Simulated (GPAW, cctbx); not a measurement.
## TaC under hydrostatic strain (PBE): the mean inner potential

Strain changes the phase that electron holography measures. Question: does V₀ of TaC scale with the atom density n, as it must for free atoms?

TaC (Fm-3m, 8 atoms in the cube) is run at 7 fixed lattice constants; settings at the smallest: PBE, 600 eV, 12×12×12 k-points, Fermi–Dirac width 0.1 eV. All densities: GPAW, PBE, all-electron density rebuilt from PAW, static atoms, no spin–orbit coupling; “free” means superposed spherical PBE atoms. V₀ of the crystal comes from an unrelaxed slab of 16 atoms, normal [001] (PBE, 500 eV, 4×4×1 k-points, Fermi–Dirac width 0.1 eV).

| a (Å) | n (atoms per 100 Å³) | V₀ free (V) | V₀ crystal (V) |
| --- | --- | --- | --- |
| 4.3008 | 10.056 | 36.57 | 31.32 |
| 4.3680 | 9.599 | 34.91 | 30.03 |
| 4.4800 | 8.897 | 32.36 | 28.04 |
| 4.5382 | 8.559 | 31.13 | 27.08 |
| 4.5965 | 8.238 | 29.96 | 26.16 |
| 4.6592 | 7.910 | 28.77 | 25.18 |

**Problem.** Fit V₀ of the crystal against n and predict it at a = 4.4262 Å.

Take x = n − 8.9. Least squares by hand for V₀ = A + B·x, n = 6: Σx = -0.1410, Σy = 167.810, Σx² = 3.35957, Σxy = 5.632. B = (nΣxy − ΣxΣy)/(nΣx² − (Σx)²) = 2.853, A = (Σy − BΣx)/n = 28.035. Residuals: -0.01, 0.00, +0.01, +0.02, +0.01, -0.03 V.

At x = 0.326 the line gives 28.97 V.

The withheld run gives 28.97 V: the line misses by 0.00 V, on a range of 6.14 V across the series. Its full row: a (Å) 4.4262, n (atoms per 100 Å³) 9.226, V₀ free (V) 33.55, V₀ crystal (V) 28.97.

Free atoms give V₀ ∝ n exactly (3.637 V per unit of n). The crystal follows n^0.91, more slowly: compression draws the valence density in, which takes back part of the gain. Bonding and surfaces lower V₀ by 12 % at the largest cell and 14 % at the smallest. The slab's surface dipoles are part of these values.

Wall times in the study that this comes from, which may hold more runs than are used here (TaC), on shared hosts:

| program | run | level | atoms | k-mesh | cutoff | hardware | runs | wall time |
| --- | --- | --- | --- | --- | --- | --- | --- | --- |
| GPAW | SCF and density | PBE | 2 | 12×12×12 | 600 eV | 4 MPI ranks of Arm Neoverse N1 | 3 | 20 to 28 s each |
| cctbx | structure factors | – | – | – | – | 1 thread of Arm Neoverse N1 | 7 | 0.42 to 0.54 s each |
| GPAW | slab of the crystal | PBE | – | 4×4×1 | 500 eV | 4 MPI ranks of Arm Neoverse N1 | 7 | 1.9 to 2.4 min each |
| GPAW | SCF and density | PBE | 2 | 11×11×11 | 600 eV | 4 MPI ranks of Arm Neoverse N1 | 4 | 12 to 14 s each |

Each time is that of one step. Some steps read the files of earlier runs, which need not all be listed here.
